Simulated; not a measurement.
# 1T-SiS2 monolayer in a perpendicular field

Wanted: the out-of-plane response of the 1T-SiS2 monolayer. A positive field points along +c.

Main program and level: unnamed code; plane-wave DFT, r2SCAN-D4, built-in PAW.

Most raw output is cut from this account.

### 1. The starting structure

The cell holds 3 atoms: 2 S and 1 Si. Cell: a = 3.300 Å, b = 3.300 Å, c = 34.589 Å, α = 90.0°, β = 90.0°, γ = 120.0°. Vacuum lies along c.

### 2. Relaxation

The starting cell is a guess, so the in-plane lattice and the atoms are relaxed first, with the slab cut off from its images along the normal.

File input.yaml:

```yaml
crystal:
  lattice:
    - [3.3, 0.0, 0.0]
    - [-1.65, 2.8578838325, 0.0]
    - [0.0, 0.0, 34.5888543835]
  atoms:
    - { symbol: S, position: [0.6666666667, 0.3333333333, 0.4741411733] }
    - { symbol: Si, position: [0.0, 0.0, 0.5] }
    - { symbol: S, position: [0.3333333333, 0.6666666667, 0.5258588267] }
  periodic: [true, true, false]
kpoints:
  mp_grid: { grid: [12, 12, 1] }
hamiltonian:
  xc: r2scan
  dispersion: d4
scf:
  occupations: { method: fermi_dirac, width: 0.05 }
  convergence: { dr2_threshold: 1.0e-09 }
relax:
  f_tol: 0.004
  max_steps: 90
  cell: {}
output:
  write_potential: true
  write_density: true
  volumetric_format: npy
```

Launch:

```console
$ dft run input.yaml --threads 2 --pin off --max-ram 3072MiB --backend cpu --events-out ev --progress --plain --runs-dir out
```

The job ended after 51 s (2 threads of Intel Xeon Platinum 8223CL at 3.00GHz (Skylake/Cascade Lake), shared host; peak memory 1.3 GiB).

The steps of the relaxation:

| step | energy less that of the first step (eV) | largest force component (eV/Å) | volume (Å³) |
| --- | --- | --- | --- |
| 1 | 0.0000 | 6.6259 | 326.21 |
| 2 | -2.1158 | 3.5444 | 330.33 |
| 3 | -2.8727 | 0.4120 | 324.15 |
| 4 | -2.8832 | 0.0607 | 320.98 |
| 5 | -2.8836 | 0.0069 | 321.74 |
| 6 | -2.8836 | 0.0029 | 322.02 |
| 7* | -2.8835 | 0.0029 | 322.02 |

Relaxation steps marked * repeat the geometry before them on a plane-wave basis chosen anew for their cell, so energy and pressure can jump there.

The run keeps the 12 symmetry operations that it works with, so distortions that break them were not tested.

| cell as run | before | after | change |
| --- | --- | --- | --- |
| a (Å) | 3.300 | 3.279 | -0.6 % |
| b (Å) | 3.300 | 3.279 | -0.6 % |

The atoms that moved most (Å, along periodic axes as changes of fractional coordinates times the final cell, across vacuum about the mean position):

```csv
atom,dx,dy,dz,length
S3,0.000,0.000,0.418,0.418
S1,0.000,0.000,-0.418,0.418
```

Final coordinates:

```xyz
3
Lattice="3.2787 0.0000 0.0000 -1.6394 2.8395 0.0000 0.0000 0.0000 34.5889" Properties=species:S:1:pos:R:3
S     1.6394    0.9465   15.9823
Si    0.0000    0.0000   17.2944
S     0.0000    1.8930   18.6065
```

The lattice constant a goes from 3.300 to 3.279 Å.

### 3. Atoms held, field 0

A sawtooth potential applies the field, turning back in the middle of the vacuum. With the dipole correction the typed value is the field outside the slab. The induced dipole is small, so the SCF threshold is tight.

The cell differs from the one that the last finished run ended in (c 34.589 → 20.624 Å).

File input.yaml:

```yaml
crystal:
  lattice:
    - [3.2787438222, 0.0, 0.0]
    - [-1.6393719111, 2.8394754425, 0.0]
    - [0.0, 0.0, 20.6241560513]
  atoms:
    - { symbol: S, position: [0.6666666667, 0.3333333333, 0.4363814925] }
    - { symbol: Si, position: [0.0, 0.0, 0.5] }
    - { symbol: S, position: [0.3333333333, 0.6666666667, 0.5636185075] }
kpoints:
  mp_grid: { grid: [18, 18, 1] }
  band_path:
    path: [[0, 0, 0], [0.5, 0, 0], [0.33333333, 0.33333333, 0], [0, 0, 0]]
    npoints: 16
hamiltonian:
  xc: r2scan
  dispersion: d4
scf:
  occupations: { method: fermi_dirac, width: 0.05 }
  convergence: { dr2_threshold: 1.0e-10 }
efield:
  axis: 3
  dipole_correction: true
  ramp_position: 0.97
  ramp_width: 0.06
  amplitude: 0
output:
  dos: { projected: true, e_range: [-6, 5] }
  bader: true
  write_potential: true
  write_density: true
  volumetric_format: npy
  elf: true
```

Run time: 31 s. Hardware: 2 threads; peak memory 0.76 GiB; 60 s of CPU time.

Numbers from this step:

* dipole along the normal: 1.43e-6 e·Å
* gap along the path: 1.793 eV
* smallest direct gap along the path: 2.421 eV
* ionisation energy, upper face: 6.756 eV
* electron affinity, upper face: 4.963 eV
* gap, the smaller of path and mesh: 1.793 eV

Running mean over a fixed 2.7 Å (it still follows the layers) of the planar mean; the ramp of the sawtooth is left out. The electron's electrostatic potential energy less the Fermi level by z:

```
z (Å)  electron's electrostatic potential energy less the Fermi level (eV)
  3.0                                                                 5.83
  3.5                                                                 5.83
  4.0                                                                 5.83
  4.5                                                                 5.83
  5.0                                                                 5.83
  5.5                                                                 5.83
  6.0                                                                 5.80
  6.5                                                                 5.68
  7.0                                                                 5.07
  7.5                                                                 3.17
  8.0                                                                0.662
  8.5                                                                -1.85
  9.0                                                                -4.86
  9.5                                                                -7.51
 10.0                                                                -8.68
 10.5                                                                -8.77
 11.0                                                                -7.94
 11.5                                                                -5.63
 12.0                                                                -2.54
 12.5                                                               0.0343
 13.0                                                                 2.57
 13.5                                                                 4.72
 14.0                                                                 5.61
 14.5                                                                 5.79
 15.0                                                                 5.83
 15.5                                                                 5.83
 16.0                                                                 5.83
 16.5                                                                 5.83
 17.0                                                                 5.83
 17.5                                                                 5.83
```

The density of states has structure finer than the step of the table below, so its rows give means over 0.2 eV, whole bins alone (the curve runs from -6 to 2.85 eV). Peaks (eV: height): -3.74: 4.34, -2.25: 3.85, -1.95: 5.49, -1.81: 5.89, -1.45: 8.63, 2.74: 2.57.

Table of density of states by energy, zero at the Fermi level of the run, which the smearing sets inside the gap; means over each step:

```
energy (eV)  density of states (states/eV a cell)
       -5.8                                  1.05
       -5.6                                 0.970
       -5.4                                 0.964
       -5.2                                  1.08
       -5.0                                  1.28
       -4.8                                  1.41
       -4.6                                  1.37
       -4.4                                  1.37
       -4.2                                  1.72
       -4.0                                  1.78
       -3.8                                  2.32
       -3.6                                  2.24
       -3.4                                 0.944
       -3.2                                 0.821
       -3.0                                 0.737
       -2.8                                 0.696
       -2.6                                  1.61
       -2.4                                  2.04
       -2.2                                  2.46
       -2.0                                  3.03
       -1.8                                  4.20
       -1.6                                  3.18
       -1.4                                  3.95
       -1.2                                  1.40
       -1.0                                 0.836
       -0.8                                     0
       -0.6                                     0
       -0.4                                     0
       -0.2                                     0
        0.0                                     0
        0.2                                     0
        0.4                                     0
        0.6                                     0
        0.8                                0.0115
        1.0                                 0.345
        1.2                                 0.444
        1.4                                 0.447
        1.6                                 0.497
        1.8                                 0.538
        2.0                                 0.587
        2.2                                 0.632
        2.4                                 0.783
        2.6                                  1.01
```

Projected DOS per atom over height of the atomic layer and energy from the Fermi level. Layers: S Si S from below.

Ten even steps from '0' (0.00 states/eV) to '9' (1.93 states/eV), each cell a mean:
```
121
010
010
010
000
000
000
000
000
101
707
909
505
303
101
212
424
323
212
212
111
111
```
Columns: height of the atomic layer (Å) from 9 to 11.6; rows upwards: energy from the Fermi level (eV) from -5.96 to 2.86.

Electronic bands along the path, in eV, zero at the Fermi level of the run, which the smearing sets inside the gap:

```csv
point,band 5,band 6,band 7,band 8,band 9,band 10,band 11,band 12
Γ,-1.41,-1.41,-1.31,-1.31,3.75,4.26,4.76,4.76
halfway,-3.50,-3.23,-1.81,-1.10,2.38,5.28,5.86,6.22
M,-4.07,-3.53,-2.00,-1.55,0.87,4.76,4.94,6.30
halfway,-5.38,-4.04,-2.21,-1.79,2.28,5.55,6.16,6.21
K,-5.94,-5.47,-1.99,-1.99,2.74,6.24,6.24,7.64
halfway,-4.84,-2.69,-2.36,-1.45,3.26,5.24,6.07,6.77
Γ,-1.41,-1.41,-1.31,-1.31,3.75,4.26,4.76,4.76
```

Valence density in the ca plane at fractional y = 0.000, with atoms of Si within 0.2 Å of it. It is the smooth field of the valence electrons, not physical close to the nuclei.

Values in e/Å³, 5 rows by 16 columns, each cell a mean:
```
0.00 0.00 0.00 0.00 0.00 0.00 0.04 0.21 0.27 0.31 0.11 0.01 0.00 0.00 0.00 0.00
0.00 0.00 0.00 0.00 0.00 0.01 0.10 0.37 0.33 0.38 0.26 0.04 0.00 0.00 0.00 0.00
0.00 0.00 0.00 0.00 0.00 0.01 0.14 0.47 0.28 0.39 0.36 0.05 0.00 0.00 0.00 0.00
0.00 0.00 0.00 0.00 0.00 0.01 0.08 0.31 0.35 0.38 0.21 0.03 0.00 0.00 0.00 0.00
0.00 0.00 0.00 0.00 0.00 0.00 0.03 0.18 0.21 0.27 0.09 0.01 0.00 0.00 0.00 0.00
```
Columns run along c (16.0 Å, from fractional 0.08 to 0.86 of the cell), rows up along a (3.3 Å). Atoms in or near the plane, at fractional coordinates: Si at (0.50, 0.00).

Electrostatic potential energy in the ca plane at fractional y = 0.000, with atoms of Si within 0.2 Å of it. With pseudopotentials it is smooth inside the atoms' cores, unlike the true potential.

Ten even steps from '0' (-32 eV) to '9' (4 eV), each cell a mean:
```
99999999999999999999861000479999999999999999
99999999999999999999874102689999999999999999
99999999999999999998877667788999999999999999
99999999999999999987778888777899999999999999
99999999999999999987678888767899999999999999
99999999999999999998777777777899999999999999
99999999999999999998876335788999999999999999
99999999999999999999862000589999999999999999
99999999999999999999850000379999999999999999
```
Columns run along c (16.0 Å, from fractional 0.08 to 0.86 of the cell; values clipped at the 3rd and 97th percentile), rows up along a (3.3 Å). Atoms in or near the plane, at fractional coordinates: Si at (0.50, 0.00).

ELF in the ca plane at fractional y = 0.000, with atoms of Si within 0.2 Å of it. It is the smooth field of the valence electrons, not physical close to the nuclei.

Ten even steps from '0' (0.00) to '9' (0.78), each cell a mean:
```
00000000000000000000244223531000000000000000
00000000000000000123578547864210000000000000
00000000000000002468898658988753100000000000
00000000000000025899997436899986310000000000
00000000000000025899997325899997310000000000
00000000000000014689998547999875200000000000
00000000000000001245788658876531000000000000
00000000000000000001366325642100000000000000
00000000000000000000243242421000000000000000
```
Columns run along c (16.0 Å, from fractional 0.08 to 0.86 of the cell), rows up along a (3.3 Å). Atoms in or near the plane, at fractional coordinates: Si at (0.50, 0.00).

The gap is 1.79 eV, with the valence edge 6.76 eV and the conduction edge 4.96 eV under the upper vacuum level.

### 4. Atoms held, field 0.03 V/Å

Edit input.yaml of step 3 so:

```diff
@@ -25,6 +25,4 @@
   ramp_width: 0.06
-  amplitude: 0
+  amplitude: 0.03
 output:
-  dos: { projected: true, e_range: [-6, 5] }
-  bader: true
   write_potential: true
@@ -32,2 +30 @@
   volumetric_format: npy
-  elf: true
```

Elapsed: 17 s, on 2 threads; peak memory 0.75 GiB.

The dipole is 0.00696 e·Å, and the gap 1.793 eV.

### 5. Single point, field -0.03 V/Å

Edit input.yaml of step 4 so:

```diff
@@ -25,3 +25,3 @@
   ramp_width: 0.06
-  amplitude: 0.03
+  amplitude: -0.03
 output:
```

Wall time 17 s (2 threads); peak memory 0.76 GiB.

The dipole is -0.00696 e·Å, and the gap 1.793 eV.

### 6. Single point, field 0.15 V/Å

Edit input.yaml of step 5 so:

```diff
@@ -23,5 +23,5 @@
   dipole_correction: true
-  ramp_position: 0.97
-  ramp_width: 0.06
-  amplitude: -0.03
+  ramp_position: 0.9394
+  ramp_width: 0.1212
+  amplitude: 0.15
 output:
```

It took 18 s on 2 threads; peak memory 0.75 GiB.

The dipole is 0.0348 e·Å, and the gap 1.792 eV.

### 7. Single point, field 0.25 V/Å

Edit input.yaml of step 6 so:

```diff
@@ -25,3 +25,3 @@
   ramp_width: 0.1212
-  amplitude: 0.15
+  amplitude: 0.25
 output:
```

Wall time 18 s (2 threads); peak memory 0.75 GiB; 35 s of CPU time.

The dipole is 0.0580 e·Å, and the gap 1.792 eV.

### 8. Single point, field -0.25 V/Å

Edit input.yaml of step 7 so:

```diff
@@ -25,4 +25,6 @@
   ramp_width: 0.1212
-  amplitude: 0.25
+  amplitude: -0.25
 output:
+  dos: { projected: true, e_range: [-6, 5] }
+  bader: true
   write_potential: true
@@ -30 +32,2 @@
   volumetric_format: npy
+  elf: true
```

It took 33 s on 2 threads; peak memory 0.76 GiB; 65 s of CPU time.

The dipole is -0.0580 e·Å, and the gap 1.792 eV.

### 9. Response, atoms held

This step: plane-wave DFT, r2SCAN-D4, built-in PAW; response to a field along the normal, atoms held.

The dipoles give the slope, and the difference of two potentials shows where the field is screened.

This step gave:

```yaml
equivalent_conductor_thickness_p_eps_0ae: 4.506 Å
distance_between_the_outer_atoms: 2.624 Å
```

The dipole of the cell by applied field:

```csv
applied field (V/Å),dipole of the cell (e·Å)
-0.250,-0.0580
-0.030,-0.00696
0.000,1.4e-6
0.030,0.00696
0.150,0.0348
0.250,0.0580
```

(Continued in part 2 of 2.)

[Logs are printed without paths, hosts, clocks, repeated set-up lines and the standing remarks that a program may print on its own settings, such as how far it seeks lower states.]

[Hosts, paths, dates, database ids (printed as entryN), source tags and the programs' standing remarks are cut or masked in the printed files.]

[Maps of the electrostatic potential energy from the program leave out the sawtooth potential of an applied field or a dipole correction, so their vacuum need not be flat; planar profiles and work functions include it.]
